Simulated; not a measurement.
## SnO2 (2H monolayer): band gap by G0W0 on PBEsol

Wanted: the gap of SnO2 (2H monolayer) with a many-body correction, and the time that it takes.

Calculated with an electronic-structure code; PBEsol, then G0W0 on it, plane waves, PAW.

Report form: the programs' logs are mostly left out.

In doubt: masses and optical values from hybrid runs of this build are listed as unsure (in some of the runs), which bears on the screening that GW takes from such a start.

## (1) Set-up

The cell holds 3 atoms: 1 Sn and 2 O. Cell: a = 2.605 Å, b = 2.605 Å, c = 32.300 Å, α = 90.0°, β = 90.0°, γ = 120.0°. Vacuum lies along c.

The start is a generated structure, not a measured one. The Coulomb interaction is cut off across the vacuum.

The logs state that the PAW files were generated under PBE.

## (2) Relaxation

The structure is relaxed first.

This step: DFT, PBEsol, plane waves, PAW; PAW set soft_1.

Input file input.yaml:

```yaml
crystal:
  lattice:
    - [2.60473952, 0.0, 0.0]
    - [-1.30236976, 2.2557705946, 0.0]
    - [0.0, 0.0, 32.3]
  atoms:
    - { symbol: Sn, position: [0.3333333333, 0.6666666667, 0.5] }
    - { symbol: O, position: [0.6666666667, 0.3333333333, 0.5393685796] }
    - { symbol: O, position: [0.6666666667, 0.3333333333, 0.4606314204] }
  periodic: [true, true, false]
kpoints:
  mp_grid: { grid: [9, 9, 1] }
hamiltonian:
  xc: pbesol
  pseudopotentials: { kind: paw, paw: { folder: soft_1 }, xc_functional: pbe }
scf:
  occupations: { method: fermi_dirac, width: 0.02 }
relax:
  f_tol: 0.01
  max_steps: 100
  cell: {}
```

On the command line:

```
dft run input.yaml --threads 8 --pin off --max-ram 17510MiB --backend cpu --events-out ev --progress --plain --runs-dir out
```

The job ended after 6.4 s (8 threads of Arm Neoverse V2, shared host; peak memory 0.6 GiB; 40 s of CPU time).

The steps of the relaxation:

```
step  energy less that of the first step (eV)  largest force component (eV/Å)  volume (Å³)
   1                                   0.0000                          1.8638       189.79
   2                                  -1.9526                          0.6741       208.96
   3                                  -3.0148                          0.2238       228.88
   4                                  -3.4104                          0.2167       249.35
   5                                  -3.4243                          0.1081       253.72
   6                                  -3.4247                          0.0054       254.27
  7*                                  -3.6272                          0.0256       254.27
   8                                  -3.6525                          0.0070       260.62
   9                                  -3.6530                          0.0042       262.76
  10                                  -3.6532                          0.0003       262.50
 11*                                  -3.6566                          0.0002       262.50
```

Relaxation steps marked * repeat the geometry before them on a plane-wave basis chosen anew for their cell, so energy and pressure can jump there.

Forces are held to the 12 operations that the run works with; a distortion that breaks them can't arise in this run.

```
cell as run  before  after   change
      a (Å)   2.605  3.063  +17.6 %
      b (Å)   2.605  3.063  +17.6 %
```

The atoms that moved most (Å, along periodic axes as changes of fractional coordinates times the final cell, across vacuum about the mean position):

```
atom     dx     dy      dz  length
  O2  0.000  0.000  -0.051   0.051
  O3  0.000  0.000   0.051   0.051
```

The relaxed structure:

```xyz
3
Lattice="3.0634 0.0000 0.0000 -1.5317 2.6530 0.0000 0.0000 0.0000 32.3000" Properties=species:S:1:pos:R:3
Sn    0.0000    1.7686   16.1500
O     1.5317    0.8843   17.3710
O     1.5317    0.8843   14.9290
```

## (3) Bands along the symmetry lines

Levels along a band path and on the mesh show where this functional puts the band edges.

The cell differs from the one that the last finished run ended in (c 32.300 → 28.100 Å).

Input file input.yaml:

```yaml
crystal:
  lattice:
    - [3.0633657874, 0.0, 0.0]
    - [-1.5316828937, 2.652952593, 0.0]
    - [0.0, 0.0, 28.1]
  atoms:
    - { symbol: Sn, position: [0.3333333333, 0.6666666667, 0.5] }
    - { symbol: O, position: [0.6666666667, 0.3333333333, 0.5434533073] }
    - { symbol: O, position: [0.6666666667, 0.3333333333, 0.4565466927] }
  periodic: [true, true, false]
kpoints:
  mp_grid: { grid: [9, 9, 1] }
  band_path:
    path:
      - [0, 0, 0]
      - [0.5, 0, 0]
      - [0.3333333333333, 0.3333333333333, 0]
      - [0, 0, 0]
    npoints: 10
hamiltonian:
  xc: pbesol
  pseudopotentials: { kind: paw, paw: { folder: soft_1 }, xc_functional: pbe }
scf:
  occupations: { method: fermi_dirac, width: 0.02 }
  n_extra_bands: 5
output:
  eigenvalues: true
  forces: true
  stress: true
  write_density: true
  write_potential: true
  elf: true
  volumetric_format: npy
```

Elapsed: 1.7 s, on 8 threads; peak memory 0.59 GiB.

Numbers from this step:

```
filled bands                    : 13
gap                             : 0.6922 eV
valence top at                  : K
conduction bottom at            : Γ
least direct gap                : 1.418 eV
cell height                     : 28.10 Å
thickness between outer atoms   : 2.442 Å
ionisation potential (top face) : 8.511 eV
electron affinity (top face)    : 7.819 eV
```

Over mesh and path the gap is 0.692 eV, from k = (0.333, 0.333, 0.000) to k = Γ. The least direct gap found is 1.418 eV, at k = Γ. The program's warnings for this run: xc potential rough in thin density.

The electronic bands at the labelled points (eV, zero at the top of the highest nominally filled band):

```
  point  band 10  band 11  band 12  band 13  band 14  band 15  band 16  band 17
      Γ    -1.38    -0.82    -0.82    -0.73     0.69     5.82     8.25     8.46
halfway    -2.53    -2.09    -0.91    -0.40     2.68     6.99     8.04     9.47
      M    -3.57    -2.75    -0.99    -0.07     3.94     4.49     9.54    10.76
halfway    -3.62    -3.09    -1.48    -0.04     4.52     4.74    10.11    10.16
      K    -3.39    -3.09    -1.99     0.00     4.85     4.93     9.99    10.60
halfway    -2.75    -2.71    -1.11    -0.31     3.14     6.79     8.59     9.37
      Γ    -1.38    -0.82    -0.82    -0.73     0.69     5.82     8.25     8.46
```

Valence density in the ca plane at fractional y = 0.333, with atoms of O within 0.2 Å of it. It is the smooth field of the valence electrons, not physical close to the nuclei.

Ten steps, logarithmic in the rise over the least value, from '0' (0.0 e/Å³) to '9' (7.7 e/Å³), each cell a mean:
```
00000000000000000024554334554310000000000000
00000000000000000147886435787520000000000000
00000000000000000148996435899620000000000000
00000000000000000136885335787520000000000000
00000000000000000023554334454210000000000000
00000000000000000001233444322100000000000000
00000000000000000001123454221000000000000000
00000000000000000011233443332100000000000000
```
Columns run along c (16.0 Å, from fractional 0.19 to 0.76 of the cell), rows up along a (3.1 Å). Atoms in or near the plane, at fractional coordinates: O at (0.54, 0.67), O at (0.46, 0.67).

Electrostatic potential energy in the ca plane at fractional y = 0.333, with atoms of O within 0.2 Å of it. With pseudopotentials it is smooth inside the atoms' cores, unlike the true potential.

Values in eV, 5 rows by 16 columns, each cell a mean:
```
  0   0   0   0   0   0  -1 -21 -12 -16 -12   0   0   0   0   0
  0   0   0   0   0   0  -3 -38 -15 -27 -26   0   0   0   0   0
  0   0   0   0   0   0  -1 -22 -12 -17 -13   0   0   0   0   0
  0   0   0   0   0   0  -1  -5 -23 -15  -3   0   0   0   0   0
  0   0   0   0   0   0  -1  -5 -23 -15  -3   0   0   0   0   0
```
Columns run along c (16.0 Å, from fractional 0.19 to 0.76 of the cell; values clipped at the 3rd and 97th percentile), rows up along a (3.1 Å). Atoms in or near the plane, at fractional coordinates: O at (0.54, 0.67), O at (0.46, 0.67).

## (4) G0W0 on the 6×6×1 mesh

G0W0 replaces the xc potential by a self-energy built once from the orbitals of the start. Levels are corrected in the window of bands that the input names, at points of the mesh.

This step: G0W0 on PBEsol, plane waves, PAW; PAW set soft_1.

input.yaml, the sections that differ from step 3:

```yaml
kpoints:
  mp_grid: { grid: [6, 6, 1] }
scf:
  occupations: { method: fixed }
  convergence: { dr2_threshold: 1.0e-10 }
gw:
  n_empty_bands: 442
  ecut_chi: 90.0
  qp_bands: [v2, c2]
  qp_kpoints: band_edges
  screening: { model: contour_deformation }
# crystal, hamiltonian: as in step 3
# output: removed
```

Run time: 1.8 min. Hardware: 8 threads; peak memory 5.5 GiB.

This step gave:

```
bands summed                                    : 455
plane waves in the screening matrix             : 457
q-points in the mesh                            : 36
G0W0 gap over the corrected points              : 2.496 eV
k of the valence top                            : 0.3333, 0.3333, 0
k of the conduction bottom                      : 0, 0, 0
starting gap on the mesh                        : 0.6913 eV
Z at the valence top                            : 0.6936
Z at the conduction bottom                      : 0.7445
least direct G0W0 gap over the corrected points : 3.240 eV
```

Over all 7 irreducible mesh points the G0W0 gap is 2.496 eV, from k = (0.333, 0.333, 0.000) to k = Γ. The PBEsol gap of this run on the mesh is 0.691 eV. The two states that bound the G0W0 gap lie that far apart at the start, so the correction of the gap is 2.496 − 0.691 = +1.805 eV. The start of this run differs from the step before in mesh (9×9×1 and 6×6×1). The program's warnings for this run: eigensolver not converged; metallic iterate. The program marks 4 of the 28 corrected levels as in doubt (energies apart, Σc rises), neither edge state among them.

Labels follow the order of the start: v1 is the top filled band, c1 the lowest empty one; levels that stay degenerate share a row, the window can cut a multiplet, doubted levels are not marked in this list, bands outside the window were not corrected, and the list may be a part of the corrected levels. The levels before and after the correction (eV, zero at the valence-band top of each column):

```
           conduction bottom  valence top
Kohn-Sham               0.69         0.00
     G0W0               2.50         0.00
```

```
                        level  occupation  energy (eV)
Kohn-Sham                Γ v2           2       -0.822
Kohn-Sham                Γ v1           2       -0.726
Kohn-Sham                Γ c1           0        0.691
Kohn-Sham                Γ c2           0        5.819
Kohn-Sham  (0.333 0.333 0) v2           2       -1.994
Kohn-Sham  (0.333 0.333 0) v1           2        0.000
Kohn-Sham  (0.333 0.333 0) c1           0        4.853
Kohn-Sham  (0.333 0.333 0) c2           0        4.931
     G0W0                Γ v2           2       -0.743
     G0W0                Γ v1           2       -0.775
     G0W0                Γ c1           0        2.496
     G0W0                Γ c2           0        7.628
     G0W0  (0.333 0.333 0) v2           2       -2.052
     G0W0  (0.333 0.333 0) v1           2        0.000
     G0W0  (0.333 0.333 0) c1           0        6.907
     G0W0  (0.333 0.333 0) c2           0        7.234
```

The parts of the quasiparticle energy for the two states that bound the G0W0 gap, in eV on the run's own scale (QP = start + Σx + Σc − Vxc, with Σc at the quasiparticle energy):

```
             edge                      k  band   start       Σx      Σc      Vxc      Z      QP
      valence top  (0.333, 0.333, 0.000)    13  −8.508  −26.427   4.802  −20.862  0.694  −9.272
conduction bottom                      Γ    14  −7.817  −14.227  −1.845  −17.113  0.745  −6.776
```

## (5) Spin-orbit coupling

This run has two-component orbitals with spin-orbit coupling.

This step: DFT, PBEsol with spin-orbit coupling, plane waves, PAW; PAW set soft_1.

Input file input.yaml:

```yaml
crystal:
  lattice:
    - [3.0633657874, 0.0, 0.0]
    - [-1.5316828937, 2.652952593, 0.0]
    - [0.0, 0.0, 28.1]
  atoms:
    - { symbol: Sn, position: [0.3333333333, 0.6666666667, 0.5] }
    - { symbol: O, position: [0.6666666667, 0.3333333333, 0.5434533073] }
    - { symbol: O, position: [0.6666666667, 0.3333333333, 0.4565466927] }
  periodic: [true, true, false]
kpoints:
  mp_grid: { grid: [9, 9, 1] }
  band_path:
    path:
      - [0, 0, 0]
      - [0.5, 0, 0]
      - [0.3333333333333, 0.3333333333333, 0]
      - [0, 0, 0]
    npoints: 10
hamiltonian:
  xc: pbesol
  pseudopotentials: { kind: paw_fr, paw: { folder: soft_1 }, xc_functional: pbe }
scf:
  occupations: { method: fermi_dirac, width: 0.02 }
  n_extra_bands: 10
magnetization:
  noncollinear: true
  spin_orbit: true
output:
  eigenvalues: true
  forces: true
  stress: true
```

It took 9.7 s on 8 threads; peak memory 1.4 GiB.

This step gave:

```yaml
filled_bands: 26
gap: 0.6940 eV
valence_top_at: K
conduction_bottom_at: Γ
least_direct_gap: 1.421 eV
cell_height: 28.10 Å
thickness_between_outer_atoms: 2.442 Å
ionisation_potential_top_face: 8.509 eV
electron_affinity_top_face: 7.815 eV
```

Over mesh and path the gap is 0.694 eV, from k = (0.333, 0.333, 0.000) to k = Γ. The least direct gap found is 1.421 eV, at k = Γ. PBEsol+SOC against PBEsol: 0.694 − 0.692 = +0.002 eV, with the same mesh, set of files (read in its fully relativistic form for the spin-orbit run) and cutoff, and both edges at the same k points.

## (6) Side by side

Each gap is the least one over the points named; times are wall times on shared hosts, not benchmarks. A G0W0 time includes the run's own self-consistent start. Rows marked * are further runs, not shown as steps, whose inputs differ from the G0W0 step on the same start in the columns given; solver thresholds can differ too.

```
       level   mesh       files, cutoff  bands summed, screening                            points  gap (eV)            valence top  conduction bottom  least direct gap (eV)     time
      PBEsol  9×9×1  soft_1 PAW, 420 eV                        -                     mesh and path     0.692  (0.333, 0.333, 0.000)                  Γ                  1.418    1.7 s
  PBEsol+SOC  9×9×1  soft_1 PAW, 420 eV                        -                     mesh and path     0.694  (0.333, 0.333, 0.000)                  Γ                  1.421    9.7 s
G0W0@PBEsol*  6×6×1  soft_1 PAW, 420 eV                85, 27 eV     all 7 irreducible mesh points     2.834  (0.333, 0.333, 0.000)                  Γ                  3.423    5.6 s
G0W0@PBEsol*  6×6×1  soft_1 PAW, 420 eV               218, 54 eV     all 7 irreducible mesh points     2.521  (0.333, 0.333, 0.000)                  Γ                  3.162     20 s
 G0W0@PBEsol  6×6×1  soft_1 PAW, 420 eV               455, 90 eV     all 7 irreducible mesh points     2.496  (0.333, 0.333, 0.000)                  Γ                  3.240  1.8 min
G0W0@PBEsol*  6×6×1  soft_1 PAW, 420 eV              826, 135 eV     all 7 irreducible mesh points     2.564  (0.333, 0.333, 0.000)                  Γ                  3.292  7.5 min
G0W0@PBEsol*  9×9×1  soft_1 PAW, 420 eV               218, 54 eV  11 of 12 irreducible mesh points     2.605  (0.333, 0.333, 0.000)                  Γ                  3.246     67 s
G0W0@PBEsol*  3×3×1  soft_1 PAW, 420 eV               218, 54 eV     all 3 irreducible mesh points     1.825  (0.333, 0.333, 0.000)                  Γ                  2.530    6.3 s
```

## (7) Results

```json
{
 "PBEsol gap over mesh and path": "0.692 eV, from k = (0.333, 0.333, 0.000) to k = Γ",
 "G0W0@PBEsol gap over all 7 irreducible mesh points": "2.496 eV, from k = (0.333, 0.333, 0.000) to k = Γ",
 "PBEsol+SOC gap over mesh and path": "0.694 eV",
 "GW settings": "6×6×1 mesh, 442 empty bands, screening to 90 eV, PAW set soft_1 files",
 "known limits": "finite bands, screening cutoff and k mesh; no spin-orbit coupling in G0W0; screening cutoff under 40 eV in some runs; crude mesh"
}
```

Over all 7 irreducible mesh points the G0W0 gap is 2.496 eV, from k = (0.333, 0.333, 0.000) to k = Γ. The PBEsol gap of this run on the mesh is 0.691 eV. The two states that bound the G0W0 gap lie that far apart at the start, so the correction of the gap is 2.496 − 0.691 = +1.805 eV. The valence state moves by −9.272 − (−8.508) = −0.764 eV and the conduction state by −6.776 − (−7.817) = +1.041 eV, on the run's own scale; with 85 bands the edge states move by −0.910 and +1.232 eV, so the split between the edges depends on the bands and cutoff. Both edges that PBEsol shows over mesh and path lie at k points where levels were corrected. Levels at other points were not corrected, so a lower G0W0 gap elsewhere in the zone is not ruled out. From 85 bands and 27 eV to 826 bands and 135 eV the gap moves by 2.564 − 2.834 = −0.270 eV (rung by rung 2.834, 2.521, 2.496, 2.564 eV); bands and screening cutoff rise together, so their parts are not told apart. The gap turns back along the series (2.834, 2.521, 2.496, 2.564 eV), so no line is drawn and the limit is not known. With the 9×9×1 mesh in place of the 6×6×1 mesh and all else as in the G0W0@PBEsol row with 218 bands, the gap differs by 2.605 − 2.521 = +0.084 eV, and that of the start by 0.692 − 0.691 = +0.001 eV. With the 3×3×1 mesh in place of the 6×6×1 mesh and all else as in the G0W0@PBEsol row with 218 bands, the gap differs by 1.825 − 2.521 = −0.696 eV, and that of the start by 0.659 − 0.691 = −0.032 eV. G0W0 on other starts in this series, not shown as steps and not all at these settings: 3.348 eV on HSE06 (6×6×1, soft_1 PAW, 218 bands, 54 eV). PBEsol+SOC against PBEsol: 0.694 − 0.692 = +0.002 eV, with the same mesh, set of files (read in its fully relativistic form for the spin-orbit run) and cutoff, and both edges at the same k points. What spin-orbit coupling does to the G0W0 levels was not computed, so no sum with the G0W0 gap is formed. For the G0W0 step: the program's warnings for this run: eigensolver not converged; metallic iterate. The program marks 4 of the 28 corrected levels as in doubt (energies apart, Σc rises), neither edge state among them. For the further run with 85 bands on the 6×6×1 mesh, the program warns: metallic iterate. For the further run with 218 bands on the 6×6×1 mesh, the program warns: metallic iterate. For the further run with 826 bands on the 6×6×1 mesh, the program warns: metallic iterate. For the further run with 218 bands on the 9×9×1 mesh, the program warns: metallic iterate. For the further run with 218 bands on the 3×3×1 mesh, the program warns: metallic iterate. The G0W0 runs are scalar-relativistic. G0W0 is shown with one set of atomic data (soft_1 PAW), so the error from the files is not known here. A screening cutoff under 40 eV is crude: G0W0@PBEsol with 85 bands at 27 eV. The 3×3×1 mesh is crude for this cell: the images of its supercell lie only 9 Å apart.

[Paths, hosts, dates, memory and timing lines, banners, echoed tables and standing remarks are left out of the program output.]

[Logs are printed without paths, hosts, clocks, repeated set-up lines and the standing remarks that a program may print on its own settings, such as how far it seeks lower states.]

[Runs of the session that timed out or met a known fault of the program may be left out.]

[Cells called generated may have been cut or substituted from an entry of the Crystallography Open Database or the Materials Project.]

[Hosts, paths, dates, database ids (printed as entryN), source tags and the programs' standing remarks are cut or masked in the printed files.]
